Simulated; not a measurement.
## NaF (model cell, started as layered BN type): phonon inputs changed

Wanted: the effect of changed and faulty phonon settings on NaF (model cell, started as layered BN type).

Program: an electronic-structure code. Level of theory: DFT PBEsol, scalar-relativistic, plane waves, PAW. Results are calculated unless marked as measured.

The structure was built from a prototype and need not be the compound's stable phase.

## (1) The starting structure

Symmetry: P6_3/mmc, No. 194, hexagonal system. The conventional cell has a = 3.892 Å, b = 3.892 Å, c = 4.585 Å, α = 90.00°, β = 90.00°, γ = 120.00°. Na has 5 F at 2.25 to 2.29 Å nearest. F has 5 Na at 2.25 to 2.29 Å nearest. Farther neighbours and most contacts between anions are not listed.

## (2) Modes at Γ

The cell comes from relaxations at this level that are not shown. The zone centre comes first: it holds the modes that light can see, as far as symmetry allows. The response to a homogeneous field gives the Born charges and the dielectric tensor, and its change with displacement the Raman tensors.

Input file input.yaml:

```yaml
crystal:
  lattice:
    - [3.892162397, 3.0004e-06, 0.0]
    - [-1.9460837969, 3.3707100112, 0.0]
    - [0.0, 0.0, 4.5847091543]
  atoms:
    - { symbol: Na, position: [0.3333333333, 0.6666666667, 0.25] }
    - { symbol: Na, position: [0.6666666667, 0.3333333333, 0.75] }
    - { symbol: F, position: [0.6666666667, 0.3333333333, 0.25] }
    - { symbol: F, position: [0.3333333333, 0.6666666667, 0.75] }
kpoints:
  mp_grid: { grid: [6, 6, 4] }
hamiltonian:
  xc: pbesol
scf:
  occupations: { method: fixed }
output:
  eigenvalues: true
phonons:
  method: dfpt
  dielectric: true
  rigid_motions: translations
  raman: true
```

Command:

```bash
dft run input.yaml --threads 4 --pin off --max-ram 7168MiB --backend cpu --events-out ev --progress --plain --runs-dir out
```

Numbers of over 12 decimals in the logs are rounded to 6 here.

The program printed:

```text
Engine: dft, aarch64-unknown-linux-gnu
Pseudopotentials: kind: paw
Pseudopotential: Na, paw, valence charge 9, recommended cutoff 420 eV (normal), Na.paw
Pseudopotential: F, paw, valence charge 7, recommended cutoff 420 eV (normal), F.paw
Functional definition: PBEsol
  exchange = pbesol_x
  correlation = pbesol_c
Crystal: 4 atoms, lattice volume = 60.148 Å³
Basis set: ecut = 420 eV, 1179 PW (Γ), exchange–correlation on 54×54×64 points (8 copies of the dense FFT grid, shifted against one another)
Bands: 20, of which v1, the nominal top of the filled ones, is band 16 counted from 1 (15 counted from 0)
Symmetry: 24 space group operations
k-points: 47 of 144 (irreducible under 2 space group operations, time reversal used)
Non-local potential: Na, projectors of the file, l = 0: 3, l = 1: 2, l = 2: 1
Non-local potential: F, projectors of the file, l = 0: 2, l = 1: 2, l = 2: 1
PAW form: soft (Blöchl's): semilocal exchange-correlation on the pseudo side does not see the compensation charge
PAW frozen core: Na, regenerated for the run's functional, and the local potential with it (the file was generated under x = pbe(κ = 0.804, μ = 0.219515), c = pbe(β = 0.066725))
PAW frozen core: F, regenerated for the run's functional, and the local potential with it (the file was generated under x = pbe(κ = 0.804, μ = 0.219515), c = pbe(β = 0.066725))
PAW one-centre angular grid: Na, 110 points (default); XC on 64 Gauss nodes
PAW one-centre angular grid: F, 110 points (default); XC on 64 Gauss nodes
Initial density: superposition of atomic densities (neutral atoms: chi_scale 0, normalization atom), corrected by the library's trained network
Initial wavefunctions: pseudopotential atomic-orbital guess
Functional: x = pbesol(κ = 0.804, μ = 0.123457), c = pbesol(β = 0.046)
SCF iter   1: F=—  HF=-4557.670275 eV  |F-HF|=—  |Δ(HF+E_count)|=         —  Δρ=1.00e-2  dr2=3.45e-2  ethr=1.77e-3  ⟨swp⟩=4.2  Hψ=3630  notcnv=0  defer=76
preconditioner: auto → Resta (q_TF=auto, 2.456 Å⁻¹)  ε∞=2.3  [insulator: Δε(μ)=5.403 eV  Ē_g=22.320 eV  n_scr=20 (ndim 8)  ℏωp=25.3 eV  f_vac=0.270  ε∞_Penn≈2.3]
SCF iter   2: F=—  HF=-4557.659725 eV  |F-HF|=—  |Δ(HF+E_count)|=   1.06e-2  Δρ=2.55e-3  dr2=1.92e-3  ethr=1.08e-4  ⟨swp⟩=2.0  Hψ=1717  notcnv=0  defer=93
SCF iter   3: F=—  HF=-4557.659260 eV  |F-HF|=—  |Δ(HF+E_count)|=   4.65e-4  Δρ=4.87e-4  dr2=8.11e-5  ethr=6.01e-6  ⟨swp⟩=2.0  Hψ=1337  notcnv=0  defer=93
SCF iter   4: F=—  HF=-4557.659373 eV  |F-HF|=—  |Δ(HF+E_count)|=   1.13e-4  Δρ=1.52e-4  dr2=1.29e-5  ethr=2.53e-7  ⟨swp⟩=2.0  Hψ=1624  notcnv=0  defer=93
SCF iter   5: F=—  HF=-4557.659418 eV  |F-HF|=—  |Δ(HF+E_count)|=   4.45e-5  Δρ=2.55e-5  dr2=5.39e-7  ethr=4.04e-8  ⟨swp⟩=2.0  Hψ=1324  notcnv=0  defer=93
SCF iter   6: F=—  HF=-4557.659417 eV  |F-HF|=—  |Δ(HF+E_count)|=   1.01e-6  Δρ=7.65e-6  dr2=1.97e-8  ethr=1.69e-9  ⟨swp⟩=2.4  Hψ=1419  notcnv=0
SCF iter   7: F=—  HF=-4557.659417 eV  |F-HF|=—  |Δ(HF+E_count)|=   1.11e-8  Δρ=1.04e-6  dr2=5.48e-10  ethr=6.14e-11  ⟨swp⟩=2.1  Hψ=1516  notcnv=0
SCF iter   8: F=-4557.659417 eV  HF=-4557.659417 eV  |F-HF|=3.37e-11  |Δ(HF+E_count)|=   2.54e-9  Δρ=1.49e-7  dr2=1.27e-11  ethr=1.00e-12  ⟨swp⟩=8.6  Hψ=5409  notcnv=0
SCF 1 converged in 8 iterations: F = -4557.659417 eV  dr2 = 1.27e-11
  greatest PAW one-centre occupation: 0.999 electrons in one spin orbital (limit 2), on the Na atom at site 1 (counted from 0), in its partial waves of l = 0
DFPT response loops at Γ: preconditioner auto → none (the input reference at scf.mixing.eps_inf says where Resta's filter doesn't serve); β = 0.50; Broyden in place of MSR1
── the response to a field inside a basis, on 6×6×4 k-points: an SCF that follows is theirs, and a resumed run solves both again ──
Bands: 17, of which v1, the nominal top of the filled ones, is band 16 counted from 1 (15 counted from 0)
k-points: 24 of 144 (irreducible under 8 space group operations)
Initial density: handed on by an earlier stage of this run
Initial wavefunctions: pseudopotential atomic-orbital guess (no wavefunctions were taken with the density)
Eigensolver: Dense (24 Hₖ)
SCF iter   1: F=—  HF=-4557.660116 eV  |F-HF|=—  |Δ(HF+E_count)|=         —  Δρ=5.69e-4  dr2=3.36e-5  ethr=1.00e-1
preconditioner: auto → Resta (q_TF=auto, 2.456 Å⁻¹)  ε∞=2.7  [insulator: Δε(μ)=5.975 eV  Ē_g=19.217 eV  n_scr=20 (ndim 8)  ℏωp=25.3 eV  f_vac=0.272  ε∞_Penn≈2.7]
SCF iter   2: F=—  HF=-4557.660113 eV  |F-HF|=—  |Δ(HF+E_count)|=   2.92e-6  Δρ=2.18e-4  dr2=9.25e-6  ethr=1.05e-7
SCF iter   3: F=—  HF=-4557.660114 eV  |F-HF|=—  |Δ(HF+E_count)|=   7.60e-7  Δρ=1.08e-4  dr2=1.16e-6  ethr=2.89e-8
SCF iter   4: F=—  HF=-4557.660114 eV  |F-HF|=—  |Δ(HF+E_count)|=   3.78e-7  Δρ=2.03e-6  dr2=8.07e-10  ethr=3.62e-9
SCF iter   5: F=—  HF=-4557.660114 eV  |F-HF|=—  |Δ(HF+E_count)|=   1.89e-9  Δρ=5.48e-7  dr2=1.02e-10  ethr=2.52e-12
SCF iter   6: F=-4557.660114 eV  HF=-4557.660114 eV  |F-HF|=6.37e-12  |Δ(HF+E_count)|=  2.26e-10  Δρ=8.50e-8  dr2=2.15e-12  ethr=1.00e-12
SCF 1 converged in 6 iterations: F = -4557.660114 eV  dr2 = 2.15e-12
DFPT response loops at Γ: mixed as the last ones told, above
DFPT response loops at Γ: mixed as the last ones told, above
DFPT response loops at Γ: mixed as the last ones told, above
SCF converged after 8 iterations
Free energy (F): -4557.659417 eV
Harris-Foulkes:  -4557.659417 eV  (|F-HF|=3.37e-11)
Internal energy: -4557.659417 eV  (E = F + TS)
E sigma→0 (E₀):  -4557.659417 eV
Fermi energy:    -0.371216 eV
--- Per-component energies (eV) ---
  E_band       = -508.882831
  E_kinetic    = 656.736248
  E_local      = -3840.500430  (includes V_loc(G=0)·N_el)
  E_nonlocal   = 379.701872
  E_hartree    = 1404.447016
  E_xc         = -235.971803
  E_vxc        = -304.584454  (∫ρ·V_xc dr)
  E_paw        = -894.044623  (= ΣΔE_a)
  E_vpaw       = -209.133991  (= ΣTr[D̂ρ^β])
  E_aug_tail   = 0.004004  (compensation charges beyond the density's cutoff)
  E_ewald      = -2028.225973
  E_core_change = 0.194273  (= ΣΔE_core)
  E_smearing   = -0.000000  (= −TS)
  E_closure    = -0.000000  (closes the sum)
  Σ components = -4557.659417   (vs F -4557.659417, Δ=0.00e0)
--- Band table (eV; the first three rows and the last of 47) ---
  k-point 0: bands = [... 12 lower, -0.9600, -0.6569, -0.6569, -0.3712, 5.2023, 12.3533, 12.3699, 14.9917]
  k-point 1: bands = [... 12 lower, -0.9198, -0.7054, -0.7054, -0.6879, 5.8595, 9.6942, 15.1994, 15.1994]
  k-point 2: bands = [... 12 lower, -0.8167, -0.8167, -0.8167, -0.8167, 7.4807, 7.4807, 15.8938, 15.8938]
  k-point 46: bands = [... 12 lower, -1.1375, -0.7856, -0.6889, -0.5618, 8.4131, 10.6992, 11.2380, 13.2260]
--- Phonons (Γ-DFPT): 4 representative perturbations + reference, on 47 of 144 k-points (Σ response iterations 14) ---
  k mesh reduced under 2 symmetry operations, with k and −k counted as one. Each operation leaves every solved perturbation unchanged. A smaller set is not considered because the run solves the response to a homogeneous field
  ASR residual: 2.839e-3 → 0.000e0 eV/Å²; symmetrization residual: 1.358e-4 eV/Å²
  ASR residual per site (eV/Å²): 2.84e-3 2.84e-3 2.59e-3 2.59e-3
  Γ frequencies (cm⁻¹): 0.00 0.00 0.00 142.87 142.87 236.94 250.65 270.90 270.90 271.95 271.95 289.30
  ε∞ (high-frequency dielectric tensor):
        1.747602    -0.000000     0.000000
       -0.000000     1.747602     0.000000
        0.000000     0.000000     1.753798
  ε⁰ (static dielectric tensor: ions relaxed, cell fixed):
        3.716373    -0.000000    -0.000000
       -0.000000     3.716373     0.000000
       -0.000000     0.000000     4.354020
  ε⁰ − ε∞ (ionic part):
        1.968771    -0.000000    -0.000000
       -0.000000     1.968771     0.000000
       -0.000000     0.000000     2.600223
  softest optical mode at Γ: 142.87 cm⁻¹; the repairs (sum rule, projections) moved no ω² at Γ by more than (7.77 cm⁻¹)²
  Born effective charges Z* (e; rows j = field, columns β = displacement):
    site 0:
         0.95844   -0.00000    0.00000
        -0.00000    0.95844    0.00000
         0.00000    0.00000    1.01910
    site 1:
         0.95844   -0.00000    0.00000
        -0.00000    0.95844    0.00000
         0.00000    0.00000    1.01910
    site 2:
        -0.95844    0.00000    0.00000
         0.00000   -0.95844    0.00000
         0.00000    0.00000   -1.01910
    site 3:
        -0.95844    0.00000    0.00000
         0.00000   -0.95844    0.00000
         0.00000    0.00000   -1.01910
  Z* charge neutrality: 6.584e-5 e pre-enforcement
  k-mesh period / interband length: 18.3 Å / 0.83 Å = 22.07 at k = (0.0000, 0.0000, 0.0000), direct gap 5.574 eV — 14 or more, which is no proof of convergence
  Raman tensors (in the event stream and the table raman_tensors.tsv): an entry may err by 3.4e-4 Å², one of the second-order susceptibility by 1.2e-21 pm/V (basis, points and sum rule); their sum over the sites missed zero by 8.327e-17 Å² ahead of its enforcement
  optical modes at Γ without the LO–TO term, one row a degenerate level:
      ω (cm⁻¹)  modes    IR ((D/Å)²/amu)  static Raman (Å⁴/amu)  depolarisation
        142.87      2             0.0000                 0.0053           0.750
        236.94      1             0.0000                 0.0000               —
        250.65      1             4.6068                 0.0000               —
        270.90      2             8.1494                 0.0000               —
        271.95      2             0.0000                 0.2137           0.750
        289.30      1             0.0000                 0.0000               —
  optical modes at Γ + LO–TO along q̂ = [1.0000, 0.0000, 0.0000]:
      ω (cm⁻¹)  modes    IR ((D/Å)²/amu)  static Raman (Å⁴/amu)  depolarisation
        142.87      2             0.0000                 0.0053           0.750
        236.94      1             0.0000                 0.0000               —
        250.65      1             4.6068                 0.0000               —
        270.90      1             4.0747                 0.0000               —
        271.95      2             0.0000                 0.2137           0.750
        289.30      1             0.0000                 0.0000               —
        395.05      1             4.0747                 0.0000               —
  optical modes at Γ + LO–TO along q̂ = [0.0000, 1.0000, 0.0000]:
      ω (cm⁻¹)  modes    IR ((D/Å)²/amu)  static Raman (Å⁴/amu)  depolarisation
        142.87      2             0.0000                 0.0053           0.750
        236.94      1             0.0000                 0.0000               —
        250.65      1             4.6068                 0.0000               —
        270.90      1             4.0747                 0.0000               —
        271.95      2             0.0000                 0.2137           0.750
        289.30      1             0.0000                 0.0000               —
        395.05      1             4.0747                 0.0000               —
  optical modes at Γ + LO–TO along q̂ = [0.0000, 0.0000, 1.0000]:
      ω (cm⁻¹)  modes    IR ((D/Å)²/amu)  static Raman (Å⁴/amu)  depolarisation
        142.87      2             0.0000                 0.0053           0.750
        236.94      1             0.0000                 0.0000               —
        270.90      2             8.1494                 0.0000               —
        271.95      2             0.0000                 0.2137           0.750
        289.30      1             0.0000                 0.0000               —
        394.93      1             4.6068                 0.0000               —
```

Elapsed: 2.3 min, on 4 threads of Arm Neoverse N1, shared host; peak memory 0.83 GiB; 7.7 min of CPU time.

The column dr2 measures how far the density is from self-consistency, as an energy; F and HF (Harris–Foulkes) agree once it is small.

A gap read on the k-mesh alone can miss the band edges.

This step gave:

* gap on the k-mesh: 5.574 eV
* volume per atom: 15.04 Å³
* sum-rule residual before enforcement: 0.002839 eV/Å²
* miss of the charge sum rule: 6.58e-5 e
* point group: 6/mmm
* highest optical mode at the zone centre (no LO-TO term): 289.3 cm⁻¹
* lowest optical zone-centre mode: 142.9 cm⁻¹
* mean high-frequency dielectric constant: 1.750
* largest Born charge (third of the trace): 0.9786 e
* mean static dielectric constant: 3.929
* top of the zone-centre spectrum with the field: 395.1 cm⁻¹

Without the LO-TO term. Patterns of degenerate modes are one choice out of their space. Modes at Γ, with each element's share of the kinetic energy:

| mode | frequency (cm⁻¹) | symmetry | Na % | F % |
| --- | --- | --- | --- | --- |
| 1 | 0.0 | acoustic | 55 | 45 |
| 2 | 0.0 | acoustic | 55 | 45 |
| 3 | 0.0 | acoustic | 55 | 45 |
| 4 | 142.9 | E2g | 59 | 41 |
| 5 | 142.9 | E2g | 59 | 41 |
| 6 | 236.9 | B1g | 77 | 23 |
| 7 | 250.7 | A2u | 45 | 55 |
| 8 | 270.9 | E1u | 45 | 55 |
| 9 | 270.9 | E1u | 45 | 55 |
| 10 | 271.9 | E2g | 41 | 59 |
| 11 | 271.9 | E2g | 41 | 59 |
| 12 | 289.3 | B1g | 23 | 77 |

Displacements in mode 4 (142.9 cm⁻¹), the largest set to 1:
```
Na1  0.00  1.00  0.00
Na2  0.00 -1.00  0.00
F3   0.00  0.92  0.00
F4   0.00 -0.92  0.00
```

Displacements in mode 10 (271.9 cm⁻¹), the largest set to 1:
```
Na1  0.00  0.76  0.00
Na2  0.00 -0.76  0.00
F3   0.00 -1.00  0.00
F4   0.00  1.00  0.00
```

Before it was imposed, the acoustic sum rule was missed by 0.0028 eV/Å² and the charge sum rule by 6.6e-5 e. Small misses are needed for a sound result but don't prove that mesh and cutoff are converged. The lowest optical mode is real, 143 cm⁻¹.

## (3) Response at finite wavevector

Stability and thermal properties need the whole zone. Linear response on a 3×3×2 q mesh gives force constants as far as a supercell of that size would, and the tensors from the zone-centre run are typed in so that the long-range dipole term is interpolated apart.

input.yaml, the sections that differ from step 2:

```yaml
phonons:
  method: dfpt
  qmesh: [3, 3, 2]
  temperatures: { t_max: 1000, t_step: 50 }
  qpath:
    path:
      - [[0.0, 0.0, 0.0], [0.5, 0.0, 0.0], [0.33333333, 0.33333333, 0.0], [0.0, 0.0, 0.0], [0.0, 0.0, 0.5], [0.5, 0.0, 0.5], [0.33333333, 0.33333333, 0.5], [0.0, 0.0, 0.5]]
      - [[0.5, 0.0, 0.5], [0.5, 0.0, 0.0]]
      - [[0.33333333, 0.33333333, 0.5], [0.33333333, 0.33333333, 0.0]]
    npoints: 10
  non_analytic_term:
    high_frequency_dielectric_tensor: [[1.7476, 0.0, 0.0], [0.0, 1.7476, 0.0], [0.0, 0.0, 1.7538]]
    born_effective_charges:
      - { species: Na, tensor: [[0.9584, 0.0, 0.0], [0.0, 0.9584, 0.0], [0.0, 0.0, 1.0191]] }
      - { species: Na, tensor: [[0.9584, 0.0, 0.0], [0.0, 0.9584, 0.0], [0.0, 0.0, 1.0191]] }
      - { species: F, tensor: [[-0.9584, 0.0, 0.0], [0.0, -0.9584, 0.0], [0.0, 0.0, -1.0191]] }
      - { species: F, tensor: [[-0.9584, 0.0, 0.0], [0.0, -0.9584, 0.0], [0.0, 0.0, -1.0191]] }
    source: "zone-centre run at this cell"
# crystal, kpoints, hamiltonian, scf, output: as in step 2
```

The program printed:

```text
Warning: phonons: the dynamical matrix that this run interpolates holds no multipole term above the dipole-dipole one, and a site of this crystal is no centre of inversion, so its interpolated transverse optical and acoustic branches and sound speeds can stay off near Gamma, and the density of states and the thermodynamics with them. What a run solves at a wave vector of phonons.qpoints, Gamma apart, where the deck admits one, is free of this, and under fd what a larger phonons.supercell samples
[...]
Crystal: 4 atoms, lattice volume = 60.148 Å³
Basis set: ecut = 420 eV, 1179 PW (Γ), exchange–correlation on 54×54×64 points (8 copies of the dense FFT grid, shifted against one another)
Bands: 20, of which v1, the nominal top of the filled ones, is band 16 counted from 1 (15 counted from 0)
Symmetry: 24 space group operations
k-points: 21 of 144
[...]
SCF iter   1: F=—  HF=-4557.670219 eV  |F-HF|=—  |Δ(HF+E_count)|=         —  Δρ=1.00e-2  dr2=3.44e-2  ethr=1.77e-3  ⟨swp⟩=4.1  Hψ=1623  notcnv=0  defer=33
[...]
SCF iter   9: F=-4557.659417 eV  HF=-4557.659417 eV  |F-HF|=9.09e-13  |Δ(HF+E_count)|=  4.18e-11  Δρ=2.10e-8  dr2=1.55e-13  ethr=1.00e-12  ⟨swp⟩=7.0  Hψ=2026  notcnv=0
SCF 1 converged in 9 iterations: F = -4557.659417 eV  dr2 = 1.55e-13
[...]
NSCF: frozen V_eff on 21 k-points
[...]
DFPT response loops at q = (0, 0, 0) (fractional): preconditioner auto → none (the input reference at scf.mixing.eps_inf says where Resta's filter doesn't serve); β = 0.50; Broyden in place of MSR1
[...]
SCF converged after 9 iterations
Free energy (F): -4557.659417 eV
[...]
Internal energy: -4557.659417 eV  (E = F + TS)
E sigma→0 (E₀):  -4557.659417 eV
Fermi energy:    -0.371212 eV
[...]
--- Band table (eV; the first three rows and the last of 21) ---
  k-point 0: bands = [... 12 lower, -0.9600, -0.6569, -0.6569, -0.3712, 5.2023, 12.3534, 12.3699, 14.9917]
  k-point 1: bands = [... 12 lower, -0.9198, -0.7054, -0.7054, -0.6879, 5.8595, 9.6942, 15.1995, 15.1995]
  k-point 2: bands = [... 12 lower, -0.8167, -0.8167, -0.8167, -0.8167, 7.4807, 7.4807, 15.8938, 15.8938]
  k-point 20: bands = [... 12 lower, -1.0413, -1.0413, -0.5305, -0.5305, 9.7630, 9.7630, 12.2865, 12.2865]
--- Phonons (Γ-DFPT): 4 representative perturbations + reference (Σ response iterations 14) ---
  ASR residual: 2.864e-3 → 0.000e0 eV/Å²; symmetrization residual: 1.397e-6 eV/Å²
  ASR residual per site (eV/Å²): 2.86e-3 2.86e-3 2.54e-3 2.54e-3
[...]
--- Phonons (arbitrary-q DFPT): 6 irreducible q on the 3×3×2 mesh ---
  q = [0.0000, 0.0000, 0.0000] (star 1, of the zone-centre solve; hermiticity 3.58e-7, symmetrization 1.79e-7): -0.00 0.00 0.00 142.88 142.88 236.94 250.65 270.90 270.90 271.94 271.94 289.30
  q = [0.0000, 0.0000, -0.5000] (star 1, 4 solved perturbations in 162 linear systems a pass and spin channel, the states on 60 of 144 k-point pairs; hermiticity 1.02e-6, symmetrization 5.14e-7): 101.26 101.26 101.26 101.26 202.80 202.80 271.15 271.15 271.15 271.15 328.90 328.90
[...]
sum rule: each row above includes the acoustic sum rule's correction from the zone centre's row sums; it moved no ω² by more than (6.03 cm⁻¹)²
  mesh force constants: q→R imaginary residual 0.00e0; ASR residual 2.864e-3 → 0.000e0 eV/Å²; symmetrization residual 3.553e-15 eV/Å²
  interpolated dispersion: 94 rows × 12 modes
  density of states and harmonic sums: on the 18×18×14 q-mesh, interpolated from the force constants of a 3×3×2 supercell (with the dipole–dipole term of supplied tensors)
  largest difference from the sums on the solved wave vectors: F 3.07e-2 eV, S 4.51e-5 and C_V 1.42e-5 eV/K
  zero-point energy: 0.162390 eV/cell   skipped modes (ω ≤ 0): 3   left out of the sums: 5.51e-5 of the cell's modes: C_V's classical limit lies that fraction below 3 k_B per atom; for a crystal, a wire or a layer, F and S can be off by more, and a phonons.interpolated_qmesh denser along its periods is the remedy for the sampling
```

The job ended after 2.2 min (4 threads; peak memory 0.6 GiB).

This step gave:

```
sum-rule residual before enforcement                    : 0.002864 eV/Å²
lowest frequency on the path                            : 0 cm⁻¹
highest frequency on the path or at a solved wavevector : 395 cm⁻¹
mean frequency                                          : 218.3 cm⁻¹
Debye temperature (second moment)                       : 428 K
logarithmic mean frequency                              : 202 cm⁻¹
lowest mode on the q mesh (acoustic modes at Γ apart)   : 39.46 cm⁻¹
zero-point energy per atom                              : 40.6 meV
heat capacity at 300 K                                  : 22.60 J/(mol atoms K)
vibrational entropy at 300 K                            : 26.95 J/(mol atoms K)
```

Frequencies (cm⁻¹) solved at each irreducible wavevector; negative means imaginary. Frequencies by wavevector, by row:

| q in reciprocal lattice units | star | mode 1 | mode 2 | mode 3 | mode 4 | mode 10 | mode 11 | mode 12 |
| --- | --- | --- | --- | --- | --- | --- | --- | --- |
| 0 0 0 | 1 | 0 | 0 | 0 | 142.9 | 271.9 | 271.9 | 289.3 |
| 0 0 -0.5 | 1 | 101.3 | 101.3 | 101.3 | 101.3 | 271.1 | 328.9 | 328.9 |
| 0 0.3333 0 | 6 | 39.5 | 98 | 145.7 | 172.1 | 273.2 | 280.4 | 349.4 |
| 0 0.3333 -0.5 | 6 | 125.7 | 125.7 | 160.8 | 160.8 | 267.5 | 322.8 | 322.8 |
| 0.3333 0.3333 0 | 2 | 92.2 | 154.6 | 154.6 | 202.6 | 270.9 | 270.9 | 280 |
| 0.3333 0.3333 -0.5 | 2 | 171.9 | 171.9 | 185.8 | 185.8 | 267.4 | 282.5 | 282.5 |

Symmetry leaves 6 wavevectors to solve. The lowest mode among them, the acoustic zeros apart, lies at q = (0, 0.333, 0) and is real, 39.5 cm⁻¹.

(Continued in part 2 of 3.)

[Logs are printed without paths, hosts, clocks, repeated set-up lines and the standing remarks that a program may print on its own settings, such as how far it seeks lower states.]

[Hosts, paths, dates, database ids (printed as entryN), source tags and the programs' standing remarks are cut or masked in the printed files.]
